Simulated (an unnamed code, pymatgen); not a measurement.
## Simulating diffraction from NaZn₂Ga₂

Wanted: positions, intensities and indices of the lines of NaZn2Ga2. The structure is made up (other elements in a known structure type) and was relaxed with DFT (PBE) in that symmetry; it need not be stable.

Library: pymatgen 2026.9.24; kinematic powder X-ray diffraction, neutral independent atoms without anomalous dispersion, Lorentz-polarisation factor of an unpolarised beam without monochromator.

## Run 1: Mo Kα1 X-rays, λ = 0.7093 Å

run.py:

```python
from pymatgen.analysis.diffraction.xrd import XRDCalculator
from pymatgen.core import Lattice, Structure

s = Structure.from_spacegroup(
    "I4/mmm", Lattice.tetragonal(4.25094, 11.03161),
    ["Ga", "Zn", "Na"],
    [[0.5, 0.5, 0.11436],
     [0.5, 0, 0.25],
     [0, 0, 0]], tol=1e-3)
print(s.composition.formula, "|", len(s), "sites | density %.3f g/cm^3" % s.density)
calc = XRDCalculator(wavelength="MoKa1", debye_waller_factors={"Ga": 1.2, "Zn": 1.08, "Na": 1.87})
pat = calc.get_pattern(s, two_theta_range=(0, 40))
print("two_theta,d_spacing,intensity,reflections")
for tt, d, i, hkls in zip(pat.x, pat.d_hkls, pat.y, pat.hkls):
    if i < 0.1:
        continue
    print(f"{tt:.3f},{d:.4f},{i:.2f}," + " ".join("(" + " ".join(map(str, h["hkl"])) + ")x%d" % h["multiplicity"] for h in hkls))
```

```console
$ python run.py
```

```text
Na2 Zn4 Ga4 | 10 sites | density 4.886 g/cm^3
two_theta,d_spacing,intensity,reflections
7.373,5.5158,43.27,(0 0 2)x2
10.259,3.9666,60.56,(1 0 1)x8
13.552,3.0059,1.53,(1 1 0)x4
14.653,2.7811,36.41,(1 0 3)x8
14.777,2.7579,0.55,(0 0 4)x2
15.444,2.6394,100.00,(1 1 2)x8
19.210,2.1255,74.82,(2 0 0)x4
20.101,2.0321,90.81,(1 1 4)x8
20.602,1.9833,12.49,(2 0 2)x8
20.868,1.9583,28.31,(1 0 5)x8
21.824,1.8735,15.68,(2 1 1)x16
22.243,1.8386,7.60,(0 0 6)x2
24.246,1.6887,15.37,(2 1 3)x16
24.322,1.6835,0.41,(2 0 4)x8
26.137,1.5685,6.40,(1 1 6)x8
27.298,1.5029,22.93,(2 2 0)x4
27.774,1.4777,0.26,(1 0 7)x8
28.313,1.4501,4.29,(2 2 2)x8
28.512,1.4402,18.96,(2 1 5)x16
29.232,1.4054,2.94,(3 0 1)x8
29.553,1.3905,11.27,(2 0 6)x8
29.807,1.3790,7.14,(0 0 8)x2
30.594,1.3443,0.19,(3 1 0)x8
31.117,1.3222,2.96,(3 0 3)x8
31.178,1.3197,0.13,(2 2 4)x8
31.513,1.3060,18.16,(3 1 2)x16
33.992,1.2133,0.28,(2 1 7)x16
34.135,1.2084,27.45,(3 1 4)x16
34.610,1.1923,4.24,(3 0 5)x8
35.050,1.1778,2.74,(1 0 9)x8
35.218,1.1723,2.87,(3 2 1)x16
35.490,1.1636,5.41,(2 2 6)x8
[... 6 lines left out ...]
```

Run time: 1.1 s on 4 threads of Intel(R) Xeon(R) Platinum 8375C CPU @ 2.90GHz (Ice Lake) (shared host), peak memory 0.17 GiB.

38 lines are printed; the strongest is 112 at 15.44° (d = 2.639 Å).

## Run 2: Mo Kα1 X-rays, λ = 0.7093 Å

sample.cif:

```cif
data_sample
_cell_length_a 4.27219
_cell_length_b 4.25094
_cell_length_c 11.03161
_cell_angle_alpha 90.0000
_cell_angle_beta 90.0000
_cell_angle_gamma 90.0000
_space_group_name_H-M_alt 'P 1'
_space_group_IT_number 1
loop_
_space_group_symop_operation_xyz
  'x,y,z'
loop_
_atom_site_label
_atom_site_type_symbol
_atom_site_fract_x
_atom_site_fract_y
_atom_site_fract_z
_atom_site_occupancy
  Ga1 Ga 0.500000 0.500000 0.11436 1
  Ga2 Ga 0.000000 0.000000 0.38564 1
  Ga3 Ga 0.000000 0.000000 0.61436 1
  Ga4 Ga 0.500000 0.500000 0.88564 1
  Zn1 Zn 0.500000 0.000000 0.250000 1
  Zn2 Zn 0.000000 0.500000 0.250000 1
  Zn3 Zn 0.000000 0.500000 0.750000 1
  Zn4 Zn 0.500000 0.000000 0.750000 1
  Na1 Na 0.000000 0.000000 0.000000 1
  Na2 Na 0.500000 0.500000 0.500000 1
```

Changes to run.py:

```diff
@@ -2 +2 @@
-from pymatgen.core import Lattice, Structure
+from pymatgen.core import Structure
@@ -4,6 +4 @@
-s = Structure.from_spacegroup(
-    "I4/mmm", Lattice.tetragonal(4.25094, 11.03161),
-    ["Ga", "Zn", "Na"],
-    [[0.5, 0.5, 0.11436],
-     [0.5, 0, 0.25],
-     [0, 0, 0]], tol=1e-3)
+s = Structure.from_file("sample.cif")
```

```console
$ python run.py
```

```text
Na2 Zn4 Ga4 | 10 sites | density 4.861 g/cm^3
two_theta,d_spacing,intensity,reflections
7.373,5.5158,43.04,(0 0 2)x2
10.215,3.9839,30.44,(1 0 1)x4
10.259,3.9666,30.12,(0 1 1)x4
13.518,3.0134,1.53,(1 1 0)x4
14.622,2.7870,18.21,(1 0 3)x4
14.653,2.7811,18.11,(0 1 3)x4
14.777,2.7579,0.55,(0 0 4)x2
15.414,2.6445,100.00,(1 1 2)x8
19.114,2.1361,37.78,(2 0 0)x2
19.210,2.1255,37.21,(0 2 0)x2
20.078,2.0345,90.65,(1 1 4)x8
20.512,1.9919,6.29,(2 0 2)x4
20.602,1.9833,6.21,(0 2 2)x4
20.846,1.9603,14.13,(1 0 5)x4
20.868,1.9583,14.08,(0 1 5)x4
21.739,1.8807,7.89,(2 1 1)x8
21.803,1.8753,7.82,(1 2 1)x8
22.243,1.8386,7.56,(0 0 6)x2
24.168,1.6941,7.73,(2 1 3)x8
24.226,1.6901,7.66,(1 2 3)x8
24.245,1.6888,0.21,(2 0 4)x4
24.322,1.6835,0.20,(0 2 4)x4
26.119,1.5695,6.39,(1 1 6)x8
27.229,1.5067,23.02,(2 2 0)x4
27.757,1.4786,0.13,(1 0 7)x4
27.774,1.4777,0.13,(0 1 7)x4
28.247,1.4534,4.31,(2 2 2)x8
28.445,1.4435,9.51,(2 1 5)x8
28.495,1.4410,9.45,(1 2 5)x8
29.086,1.4123,1.49,(3 0 1)x4
29.232,1.4054,1.46,(0 3 1)x4
29.488,1.3935,5.65,(2 0 6)x4
[... 30 lines left out ...]
```

Run time: 1.2 s on 4 threads of Intel(R) Xeon(R) Platinum 8375C CPU @ 2.90GHz (Ice Lake) (shared host), peak memory 0.17 GiB.

62 lines are printed; the strongest is 112 at 15.41° (d = 2.644 Å), with strain component xx, fractional coordinates held, strain = 0.005.

## Run 3: Mo Kα1 X-rays, λ = 0.7093 Å

Changes to sample.cif:

```diff
@@ -2 +2 @@
-_cell_length_a 4.27219
+_cell_length_a 4.29345
```

```console
$ python run.py
```

```text
Na2 Zn4 Ga4 | 10 sites | density 4.837 g/cm^3
two_theta,d_spacing,intensity,reflections
7.373,5.5158,42.81,(0 0 2)x2
10.171,4.0011,30.59,(1 0 1)x4
10.259,3.9666,29.96,(0 1 1)x4
13.485,3.0208,1.53,(1 1 0)x4
14.591,2.7929,18.22,(1 0 3)x4
14.653,2.7811,18.01,(0 1 3)x4
14.777,2.7579,0.54,(0 0 4)x2
15.385,2.6495,100.00,(1 1 2)x8
19.018,2.1467,38.16,(2 0 0)x2
19.210,2.1255,37.01,(0 2 0)x2
20.056,2.0367,90.48,(1 1 4)x8
20.422,2.0006,6.35,(2 0 2)x4
20.602,1.9833,6.18,(0 2 2)x4
20.824,1.9624,14.10,(1 0 5)x4
20.868,1.9583,14.01,(0 1 5)x4
21.654,1.8880,7.95,(2 1 1)x8
21.782,1.8771,7.80,(1 2 1)x8
22.243,1.8386,7.52,(0 0 6)x2
24.092,1.6993,7.77,(2 1 3)x8
24.169,1.6940,0.21,(2 0 4)x4
24.207,1.6914,7.65,(1 2 3)x8
24.322,1.6835,0.20,(0 2 4)x4
26.101,1.5706,6.37,(1 1 6)x8
27.160,1.5104,23.11,(2 2 0)x4
27.740,1.4794,0.13,(1 0 7)x4
27.774,1.4777,0.13,(0 1 7)x4
28.181,1.4568,4.32,(2 2 2)x8
28.380,1.4468,9.55,(2 1 5)x8
28.479,1.4418,9.42,(1 2 5)x8
28.941,1.4193,1.51,(3 0 1)x4
29.232,1.4054,1.45,(0 3 1)x4
29.425,1.3964,5.67,(2 0 6)x4
[... 30 lines left out ...]
```

Time and hardware: 1.1 s on 4 threads of Intel(R) Xeon(R) Platinum 8375C CPU @ 2.90GHz (Ice Lake), with other jobs on the host, peak memory 0.17 GiB.

62 lines are printed; the strongest is 112 at 15.38° (d = 2.650 Å), with strain component xx, fractional coordinates held, strain = 0.01.

## Run 4: Mo Kα1 X-rays, λ = 0.7093 Å

Changes to sample.cif:

```diff
@@ -2 +2 @@
-_cell_length_a 4.29345
+_cell_length_a 4.33596
```

```console
$ python run.py
```

```text
Na2 Zn4 Ga4 | 10 sites | density 4.790 g/cm^3
two_theta,d_spacing,intensity,reflections
7.373,5.5158,42.37,(0 0 2)x2
10.084,4.0354,30.91,(1 0 1)x4
10.259,3.9666,29.65,(0 1 1)x4
13.419,3.0355,1.54,(1 1 0)x4
14.530,2.8045,18.24,(1 0 3)x4
14.653,2.7811,17.82,(0 1 3)x4
14.777,2.7579,0.54,(0 0 4)x2
15.327,2.6594,100.00,(1 1 2)x8
18.830,2.1680,38.92,(2 0 0)x2
19.210,2.1255,36.63,(0 2 0)x2
20.011,2.0412,90.16,(1 1 4)x8
20.247,2.0177,6.45,(2 0 2)x4
20.602,1.9833,6.11,(0 2 2)x4
20.781,1.9664,14.05,(1 0 5)x4
20.868,1.9583,13.86,(0 1 5)x4
21.488,1.9024,8.06,(2 1 1)x8
21.741,1.8806,7.77,(1 2 1)x8
22.243,1.8386,7.44,(0 0 6)x2
23.942,1.7098,7.86,(2 1 3)x8
24.020,1.7044,0.21,(2 0 4)x4
24.170,1.6939,7.61,(1 2 3)x8
24.322,1.6835,0.20,(0 2 4)x4
26.066,1.5726,6.33,(1 1 6)x8
27.026,1.5177,23.30,(2 2 0)x4
27.707,1.4811,0.13,(1 0 7)x4
27.774,1.4777,0.13,(0 1 7)x4
28.051,1.4634,4.35,(2 2 2)x8
28.251,1.4532,9.62,(2 1 5)x8
28.447,1.4434,9.36,(1 2 5)x8
28.656,1.4331,1.55,(3 0 1)x4
29.232,1.4054,1.44,(0 3 1)x4
29.300,1.4022,5.70,(2 0 6)x4
[... 32 lines left out ...]
```

Time and hardware: 1.2 s on 4 threads of Intel(R) Xeon(R) Platinum 8375C CPU @ 2.90GHz (Ice Lake) (shared host), peak memory 0.17 GiB.

64 lines are printed; the strongest is 112 at 15.33° (d = 2.659 Å), with strain component xx, fractional coordinates held, strain = 0.02.

## Run 5: Mo Kα1 X-rays, λ = 0.7093 Å

Changes to run.py:

```diff
@@ -2 +2 @@
-from pymatgen.core import Structure
+from pymatgen.core import Lattice, Structure
@@ -4 +4,6 @@
-s = Structure.from_file("sample.cif")
+s = Structure.from_spacegroup(
+    "I4/mmm", Lattice.tetragonal(4.29345, 11.14193),
+    ["Ga", "Zn", "Na"],
+    [[0.5, 0.5, 0.11436],
+     [0.5, 0, 0.25],
+     [0, 0, 0]], tol=1e-3)
```

```console
$ python run.py
```

```text
Na2 Zn4 Ga4 | 10 sites | density 4.742 g/cm^3
two_theta,d_spacing,intensity,reflections
7.300,5.5710,43.03,(0 0 2)x2
10.157,4.0063,60.33,(1 0 1)x8
13.417,3.0359,1.53,(1 1 0)x4
14.507,2.8089,36.39,(1 0 3)x8
14.630,2.7855,0.55,(0 0 4)x2
15.290,2.6658,100.00,(1 1 2)x8
19.018,2.1467,75.03,(2 0 0)x4
19.900,2.0525,91.09,(1 1 4)x8
20.396,2.0031,12.53,(2 0 2)x8
20.659,1.9779,28.44,(1 0 5)x8
21.605,1.8922,15.73,(2 1 1)x16
22.020,1.8570,7.63,(0 0 6)x2
24.002,1.7056,15.49,(2 1 3)x16
24.078,1.7004,0.41,(2 0 4)x8
25.874,1.5841,6.47,(1 1 6)x8
27.022,1.5180,23.15,(2 2 0)x4
27.493,1.4924,0.27,(1 0 7)x8
28.027,1.4646,4.33,(2 2 2)x8
28.223,1.4546,19.17,(2 1 5)x16
28.937,1.4195,2.96,(3 0 1)x8
29.253,1.4044,11.39,(2 0 6)x8
29.505,1.3927,7.23,(0 0 8)x2
30.284,1.3577,0.20,(3 1 0)x8
30.802,1.3354,3.01,(3 0 3)x8
30.862,1.3329,0.13,(2 2 4)x8
31.193,1.3191,18.42,(3 1 2)x16
33.646,1.2254,0.28,(2 1 7)x16
33.787,1.2204,27.86,(3 1 4)x16
34.257,1.2042,4.32,(3 0 5)x8
34.692,1.1895,2.79,(1 0 9)x8
34.858,1.1840,2.91,(3 2 1)x16
35.127,1.1753,5.49,(2 2 6)x8
[... 8 lines left out ...]
```

It took 1.2 s on 4 threads of Intel(R) Xeon(R) Platinum 8375C CPU @ 2.90GHz (Ice Lake), on a shared host, peak memory 0.17 GiB.

40 lines are printed; the strongest is 112 at 15.29° (d = 2.666 Å), with all axes scaled by 1.01.

**Reading.** The cell of run 1 is tetragonal, I4/mmm. All indices obey h+k+l=2n, so the lattice is body-centred (I). The space group sets no further condition on zones or rows. Absences alone leave I4, I-4, I4/m, I422, I4mm, I-4m2, I-42m and I4/mmm; intensities must choose among them.

[Logs are printed without paths, hosts, clocks, repeated set-up lines and the standing remarks that a program may print on its own settings, such as how far it seeks lower states.]

[A formula made up here can match a known compound.]
